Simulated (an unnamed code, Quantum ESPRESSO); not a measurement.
# Band offsets of the AlP/BeTe(110) superlattice, 5 + 5 layers, a = 5.473 Å, part 3 of 7

Aim: valence and conduction offsets of the AlP/BeTe(110) superlattice, 5 + 5 layers, a = 5.473 Å from the line-up of mean potentials.

Quantum ESPRESSO 7.5; plane-wave DFT, LDA, GBRV ultrasoft pseudopotentials; cross-check by the unnamed code with PAW datasets.

So far. Step 3 (Self-consistent run of bulk AlP): The run needed 7 iterations to bring the estimated error under 1e-07 Ry.

## (7) Self-consistent run of bulk BeTe

System of this step: BeTe, zinc blende at a = 5.473 Å. Symmetry: F-43m, No. 216, cubic system. Conventional cell: a = 5.473 Å, b = 5.473 Å, c = 5.473 Å, α = 90.00°, β = 90.00°, γ = 90.00°. Nearest to Be lie 4 Te at 2.37 Å. Nearest to Te lie 4 Be at 2.37 Å. Farther neighbours and most contacts between anions are not listed.

b.in

```
&control
  prefix = 'b'
  outdir = './out'
  pseudo_dir = './pseudo'
  calculation = 'scf'
  tprnfor = .true.
/
&system
  ibrav = 0
  nat = 4
  ntyp = 2
  ecutwfc = 40
  ecutrho = 200
  occupations = 'smearing'
  smearing = 'fd'
  degauss = 0.002
/
&electrons
  conv_thr = 1e-07
  mixing_beta = 0.5
  electron_maxstep = 120
/
ATOMIC_SPECIES
  Be  9.0122  be_lda_v1.4.uspp.F.UPF
  Te  127.6000  te_lda_v1.uspp.F.UPF
CELL_PARAMETERS angstrom
  5.47300000000000 0.00000000000000 0.00000000000000
  0.00000000000000 3.86999541343397 0.00000000000000
  0.00000000000000 0.00000000000000 3.86999541343397
ATOMIC_POSITIONS crystal
  Be  0.000000000000 0.000000000000 0.000000000000
  Te  0.250000000000 0.500000000000 0.000000000000
  Be  0.500000000000 0.500000000000 0.500000000000
  Te  0.750000000000 0.000000000000 0.500000000000
K_POINTS automatic
  6 8 8 0 0 0
```

Run with:

```console
> OMP_NUM_THREADS=1 mpirun -n 4 pw.x -nk 4 -in b.in > b.out
```

What it wrote:

```text
[banner, memory and clock lines left out]
Program PWSCF v.7.5 starts

          URL

     Found identity + ( -0.5000 -0.5000 -0.5000) symmetry
     This is a supercell, fractional translations are disabled
     Message from routine setup:
     using ibrav=0 with symmetry is DISCOURAGED, use correct ibrav instead

     G-vector sticks info

     bravais-lattice index     =            0
     lattice parameter (alat)  =      10.3425  a.u.
     unit-cell volume          =     553.1500 (a.u.)^3
     number of atoms/cell      =            4
     number of atomic types    =            2
     number of electrons       =        20.00
     number of Kohn-Sham states=           14
     kinetic-energy cutoff     =      40.0000  Ry
     charge density cutoff     =     200.0000  Ry
     scf convergence threshold =      1.0E-07
     mixing beta               =       0.5000
     number of iterations used =            8  plain     mixing
     Exchange-correlation= SLA  PZ   NOGX NOGC
                           (   1   1   0   0   0   0   0)

     celldm(1)=  10.342471  celldm(2)=   0.000000  celldm(3)=   0.000000
     celldm(4)=   0.000000  celldm(5)=   0.000000  celldm(6)=   0.000000

     crystal axes: (cart. coord. in units of alat)
               a(1) = (   1.000000   0.000000   0.000000 )
               a(2) = (   0.000000   0.707107   0.000000 )
               a(3) = (   0.000000   0.000000   0.707107 )

     reciprocal axes: (cart. coord. in units 2 pi/alat)
               b(1) = (  1.000000  0.000000  0.000000 )
               b(2) = (  0.000000  1.414214  0.000000 )
               b(3) = (  0.000000  0.000000  1.414214 )

     PseudoPot. # 1 for Be read from file:
     ./pseudo/be_lda_v1.4.uspp.F.UPF
     Pseudo is Ultrasoft, Zval =  4.0
     Generated by new atomic code, or converted to UPF format
     Using radial grid of  769 points,  6 beta functions with:
                l(1) =   0
                l(2) =   0
                l(3) =   0
                l(4) =   1
                l(5) =   1
                l(6) =   2
     Q(r) pseudized with 10 coefficients,  rinner =    1.000   1.000   1.000
                                                       1.000   1.000

     PseudoPot. # 2 for Te read from file:
     ./pseudo/te_lda_v1.uspp.F.UPF
     Pseudo is Ultrasoft + core correction, Zval =  6.0
     Generated by new atomic code, or converted to UPF format
     Using radial grid of  891 points,  5 beta functions with:
                l(1) =   0
                l(2) =   0
                l(3) =   1
                l(4) =   1
                l(5) =   2
     Q(r) pseudized with  6 coefficients,  rinner =    1.800   1.800   1.800
                                                       1.800   1.800

     atomic species   valence    mass     pseudopotential
     Be                4.00     9.01220     Be( 1.00)
     Te                6.00   127.60000     Te( 1.00)

      8 Sym. Ops. (no inversion) found

   Cartesian axes

     site n.     atom                  positions (alat units)
         1        Be     tau(   1) = (   0.0000000   0.0000000   0.0000000  )
         2        Te     tau(   2) = (   0.2500000   0.3535534   0.0000000  )
         3        Be     tau(   3) = (   0.5000000   0.3535534   0.3535534  )
         4        Te     tau(   4) = (   0.7500000   0.0000000   0.3535534  )

     number of k points=    60  Fermi-Dirac smearing, width (Ry)=  0.0020
                       cart. coord. in units 2pi/alat
        k(    1) = (   0.0000000   0.0000000   0.0000000), wk =   0.0052083
        k(    2) = (   0.0000000   0.0000000   0.1767767), wk =   0.0208333
        k(    3) = (   0.0000000   0.0000000   0.3535534), wk =   0.0208333
        k(    4) = (   0.0000000   0.0000000   0.5303301), wk =   0.0208333
        k(    5) = (   0.0000000   0.0000000  -0.7071068), wk =   0.0104167
        k(    6) = (   0.0000000   0.1767767   0.1767767), wk =   0.0208333
        k(    7) = (   0.0000000   0.1767767   0.3535534), wk =   0.0416667
        k(    8) = (   0.0000000   0.1767767   0.5303301), wk =   0.0416667
        k(    9) = (   0.0000000   0.1767767  -0.7071068), wk =   0.0208333
        k(   10) = (   0.0000000   0.3535534   0.3535534), wk =   0.0208333
        k(   11) = (   0.0000000   0.3535534   0.5303301), wk =   0.0416667
        k(   12) = (   0.0000000   0.3535534  -0.7071068), wk =   0.0208333
        k(   13) = (   0.0000000   0.5303301   0.5303301), wk =   0.0208333
        k(   14) = (   0.0000000   0.5303301  -0.7071068), wk =   0.0208333
        k(   15) = (   0.0000000  -0.7071068  -0.7071068), wk =   0.0052083
        k(   16) = (   0.1666667   0.0000000   0.0000000), wk =   0.0104167
        k(   17) = (   0.1666667   0.0000000   0.1767767), wk =   0.0416667
        k(   18) = (   0.1666667   0.0000000   0.3535534), wk =   0.0416667
        k(   19) = (   0.1666667   0.0000000   0.5303301), wk =   0.0416667
        k(   20) = (   0.1666667   0.0000000  -0.7071068), wk =   0.0208333
        k(   21) = (   0.1666667   0.1767767   0.1767767), wk =   0.0416667
        k(   22) = (   0.1666667   0.1767767   0.3535534), wk =   0.0833333
        k(   23) = (   0.1666667   0.1767767   0.5303301), wk =   0.0833333
        k(   24) = (   0.1666667   0.1767767  -0.7071068), wk =   0.0416667
        k(   25) = (   0.1666667   0.3535534   0.3535534), wk =   0.0416667
        k(   26) = (   0.1666667   0.3535534   0.5303301), wk =   0.0833333
        k(   27) = (   0.1666667   0.3535534  -0.7071068), wk =   0.0416667
        k(   28) = (   0.1666667   0.5303301   0.5303301), wk =   0.0416667
        k(   29) = (   0.1666667   0.5303301  -0.7071068), wk =   0.0416667
        k(   30) = (   0.1666667  -0.7071068  -0.7071068), wk =   0.0104167
        k(   31) = (   0.3333333   0.0000000   0.0000000), wk =   0.0104167
        k(   32) = (   0.3333333   0.0000000   0.1767767), wk =   0.0416667
        k(   33) = (   0.3333333   0.0000000   0.3535534), wk =   0.0416667
        k(   34) = (   0.3333333   0.0000000   0.5303301), wk =   0.0416667
        k(   35) = (   0.3333333   0.0000000  -0.7071068), wk =   0.0208333
        k(   36) = (   0.3333333   0.1767767   0.1767767), wk =   0.0416667
        k(   37) = (   0.3333333   0.1767767   0.3535534), wk =   0.0833333
        k(   38) = (   0.3333333   0.1767767   0.5303301), wk =   0.0833333
        k(   39) = (   0.3333333   0.1767767  -0.7071068), wk =   0.0416667
        k(   40) = (   0.3333333   0.3535534   0.3535534), wk =   0.0416667
        k(   41) = (   0.3333333   0.3535534   0.5303301), wk =   0.0833333
[...]
-92.2910 -92.2908  -5.4008  -4.7142   1.0058   1.7901   2.1479   3.4492
     3.6119   3.9833   8.8854   9.5378  10.5985  11.9936

          k = 0.1667 0.3536-0.7071 (  2372 PWs)   bands (ev):

   -92.2910 -92.2909  -4.9746  -4.9746   1.1071   1.1071   2.8522   2.8522
     3.7601   3.7601   8.9216   8.9216  11.0741  11.0741

          k = 0.1667 0.5303 0.5303 (  2356 PWs)   bands (ev):

   -92.2909 -92.2908  -5.0416  -4.6238   0.9744   1.3812   2.0625   3.2199
     3.4624   3.4850   8.5989   8.6309   9.6183  10.7390

          k = 0.1667 0.5303-0.7071 (  2356 PWs)   bands (ev):

   -92.2909 -92.2908  -4.7311  -4.7311   0.9528   0.9528   2.6391   2.6391
     3.4498   3.4498   8.3857   8.3857   9.7861   9.7861

          k = 0.1667-0.7071-0.7071 (  2364 PWs)   bands (ev):

   -92.2910 -92.2908  -4.6173  -4.6173   0.7641   0.7642   2.9745   2.9746
     3.0381   3.0381   8.3787   8.3787   9.1664   9.1664

          k = 0.3333 0.0000 0.0000 (  2361 PWs)   bands (ev):

   -92.2909 -92.2907  -6.3486  -5.3536   1.9352   3.7205   3.7205   4.4268
     5.0272   5.0272   8.2074   9.0695   9.5182  11.4910

          k = 0.3333 0.0000 0.1768 (  2371 PWs)   bands (ev):

   -92.2910 -92.2908  -6.2482  -5.2931   1.7090   3.4524   3.4923   3.8221
     5.0698   5.3313   8.6544   9.5598  10.1479  10.7585

          k = 0.3333 0.0000 0.3536 (  2371 PWs)   bands (ev):

   -92.2910 -92.2908  -5.9668  -5.1548   0.9956   2.1319   3.4264   4.1080
     5.1507   5.3537   9.1833   9.7330  10.5753  10.9977

          k = 0.3333 0.0000 0.5303 (  2352 PWs)   bands (ev):

   -92.2909 -92.2907  -5.5747  -5.0749   0.3622   0.9836   3.8273   4.5134
     5.0106   5.1380   9.5685   9.6692  10.7317  10.8262

          k = 0.3333 0.0000-0.7071 (  2366 PWs)   bands (ev):

   -92.2910 -92.2909  -5.2185  -5.2185   0.3298   0.3298   4.4228   4.4228
     4.9101   4.9102   9.8140   9.8141  10.7558  10.7564

          k = 0.3333 0.1768 0.1768 (  2368 PWs)   bands (ev):

   -92.2909 -92.2908  -6.1489  -5.2324   1.6181   3.1167   3.2322   3.8498
     4.3556   5.6680   9.3553  10.0939  10.5045  10.5881

          k = 0.3333 0.1768 0.3536 (  2369 PWs)   bands (ev):

   -92.2910 -92.2908  -5.8710  -5.0927   1.0847   2.1649   2.9468   4.0639
     4.2395   5.4485  10.0916  10.1886  10.6998  11.1586

          k = 0.3333 0.1768 0.5303 (  2355 PWs)   bands (ev):

   -92.2909 -92.2908  -5.4860  -5.0076   0.4819   1.0710   3.3518   4.3428
     4.3878   4.8389   9.8688  10.1089  10.7314  10.7432

          k = 0.3333 0.1768-0.7071 (  2362 PWs)   bands (ev):

   -92.2910 -92.2908  -5.1407  -5.1406   0.4401   0.4401   4.0106   4.0106
     4.5198   4.5198   9.7117   9.7117  11.0597  11.0598

          k = 0.3333 0.3536 0.3536 (  2366 PWs)   bands (ev):

   -92.2910 -92.2908  -5.6051  -4.9463   1.1920   2.0053   2.1548   3.3119
     4.1293   4.9458   9.9272  10.3644  10.8622  11.9032

          k = 0.3333 0.3536 0.5303 (  2359 PWs)   bands (ev):

   -92.2910 -92.2908  -5.2441  -4.8408   0.8227   1.2690   2.3093   3.2242
     4.1476   4.2343   9.2414   9.8573  11.3407  12.0017

          k = 0.3333 0.3536-0.7071 (  2354 PWs)   bands (ev):

   -92.2909 -92.2908  -4.9363  -4.9363   0.7412   0.7412   2.9209   2.9209
     4.0195   4.0195   9.2577   9.2577  12.2118  12.2120

          k = 0.3333 0.5303 0.5303 (  2358 PWs)   bands (ev):

   -92.2910 -92.2908  -4.9322  -4.6865   1.1523   1.2592   1.7022   2.5994
     3.4721   3.7749   8.9679   9.9793  10.7989  12.2163

          k = 0.3333 0.5303-0.7071 (  2362 PWs)   bands (ev):

   -92.2910 -92.2908  -4.7019  -4.7019   1.0427   1.0428   2.2245   2.2245
     3.3101   3.3101   9.3689   9.3689  11.2584  11.2584

          k = 0.3333-0.7071-0.7071 (  2364 PWs)   bands (ev):

   -92.2910 -92.2909  -4.5932  -4.5932   1.0427   1.0427   2.4058   2.4058
     2.6909   2.6909   9.7977   9.7977  10.4203  10.4203

          k =-0.5000 0.0000 0.0000 (  2396 PWs)   bands (ev):

   -92.2911 -92.2909  -5.8996  -5.8996   3.1317   3.1317   4.2901   4.2901
     4.2902   4.2902   8.6076   8.6076  10.5868  10.5868

          k =-0.5000 0.0000 0.1768 (  2378 PWs)   bands (ev):

   -92.2910 -92.2908  -5.8142  -5.8142   2.5460   2.5461   4.3543   4.3543
     4.3706   4.3706   9.0935   9.0935  11.0958  11.0958

          k =-0.5000 0.0000 0.3536 (  2386 PWs)   bands (ev):

   -92.2911 -92.2909  -5.5874  -5.5873   1.4184   1.4184   4.5601   4.5601
     4.5817   4.5817   9.6754   9.6755  11.0640  11.0640

          k =-0.5000 0.0000 0.5303 (  2364 PWs)   bands (ev):

   -92.2910 -92.2908  -5.3209  -5.3208   0.4771   0.4772   4.8135   4.8135
     4.8237   4.8237   9.7003   9.7004  10.6089  10.6092

          k =-0.5000 0.0000-0.7071 (  2340 PWs)   bands (ev):

   -92.2909 -92.2907  -5.1942  -5.1942   0.1104   0.1104   4.9360   4.9360
     4.9360   4.9360   9.4736   9.4736  10.6968  10.6969

          k =-0.5000 0.1768 0.1768 (  2376 PWs)   bands (ev):

   -92.2910 -92.2908  -5.7297  -5.7297   2.3453   2.3453   3.6573   3.6574
     4.8117   4.8117   9.7132   9.7132  11.3956  11.3986

          k =-0.5000 0.1768 0.3536 (  2350 PWs)   bands (ev):

   -92.2909 -92.2907  -5.5052  -5.5052   1.4823   1.4824   3.5696   3.5696
     4.9614   4.9614  10.3189  10.3190  10.7379  10.7379

          k =-0.5000 0.1768 0.5303 (  2358 PWs)   bands (ev):

   -92.2909 -92.2908  -5.2422  -5.2422   0.5892   0.5893   3.9201   3.9202
     4.8850   4.8850   9.9516   9.9517  11.0433  11.0434

          k =-0.5000 0.1768-0.7071 (  2376 PWs)   bands (ev):

   -92.2911 -92.2909  -5.1175  -5.1175   0.2318   0.2318   4.2238   4.2239
     4.6973   4.6973   9.9503   9.9503  10.5488  10.5488

          k =-0.5000 0.3536 0.3536 (  2342 PWs)   bands (ev):

   -92.2908 -92.2907  -5.2879  -5.2879   1.4598   1.4598   2.6549   2.6549
     4.8363   4.8363   9.9096   9.9096  11.8859  11.8859

          k =-0.5000 0.3536 0.5303 (  2340 PWs)   bands (ev):

   -92.2908 -92.2907  -5.0354  -5.0354   0.8972   0.8972   2.7206   2.7206
     4.3894   4.3894   9.8967   9.8967  11.4656  11.4657

          k =-0.5000 0.3536-0.7071 (  2352 PWs)   bands (ev):

   -92.2909 -92.2908  -4.9166  -4.9166   0.5828   0.5828   2.9984   2.9984
     4.0387   4.0387  10.2908  10.2908  10.7113  10.7113

          k =-0.5000 0.5303 0.5303 (  2368 PWs)   bands (ev):

   -92.2910 -92.2909  -4.7976  -4.7976   1.1756   1.1756   1.9944   1.9944
     3.6473   3.6473  10.2165  10.2165  11.8104  11.8105

          k =-0.5000 0.5303-0.7071 (  2364 PWs)   bands (ev):

   -92.2910 -92.2909  -4.6871  -4.6871   1.0798   1.0799   2.1017   2.1017
     3.1692   3.1692  10.7620  10.7620  11.2644  11.2644

          k =-0.5000-0.7071-0.7071 (  2352 PWs)   bands (ev):

   -92.2909 -92.2908  -4.5810  -4.5810   1.2937   1.2938   2.0284   2.0284
     2.5408   2.5408  11.4399  11.4414  12.0385  12.0397

     the Fermi energy is     6.7434 ev

!    total energy              =    -109.17279835 Ry
     estimated scf accuracy    <       0.00000001 Ry
     smearing contrib. (-TS)   =      -0.00000000 Ry
     internal energy E=F+TS    =    -109.17279835 Ry

     The total energy is F=E-TS. E is the sum of the following terms:
     one-electron contribution =     -31.75288114 Ry
     hartree contribution      =      14.76353078 Ry
     xc contribution           =     -38.63613761 Ry
     ewald contribution        =     -53.54731038 Ry

     convergence has been achieved in   7 iterations

     Forces acting on atoms (cartesian axes, Ry/au):

     atom    1 type  1   force =     0.00000000    0.00000000    0.00000000
     atom    2 type  2   force =    -0.00000645    0.00000000    0.00000000
     atom    3 type  1   force =     0.00000000    0.00000000    0.00000000
     atom    4 type  2   force =     0.00000645    0.00000000    0.00000000

     Total force =     0.000009     Total SCF correction =     0.000059
     SCF correction compared to forces is large: reduce conv_thr to get better values

     XML data file, charge density, pseudopotentials, collected wavefunctions

```

This step gave:

```
free energy  : -1485.3716 eV
Fermi energy : 6.743 eV
```

(Continued in part 4 of 7.)

[Logs are printed without paths, hosts, clocks, repeated set-up lines and the standing remarks that a program may print on its own settings, such as how far it seeks lower states.]

[Hosts, paths, dates, database ids (printed as entryN), source tags and the programs' standing remarks are cut or masked in the printed files.]

[Maps of the electrostatic potential energy from the unnamed code leave out the sawtooth potential of an applied field or a dipole correction, so their vacuum need not be flat; planar profiles and work functions include it.]
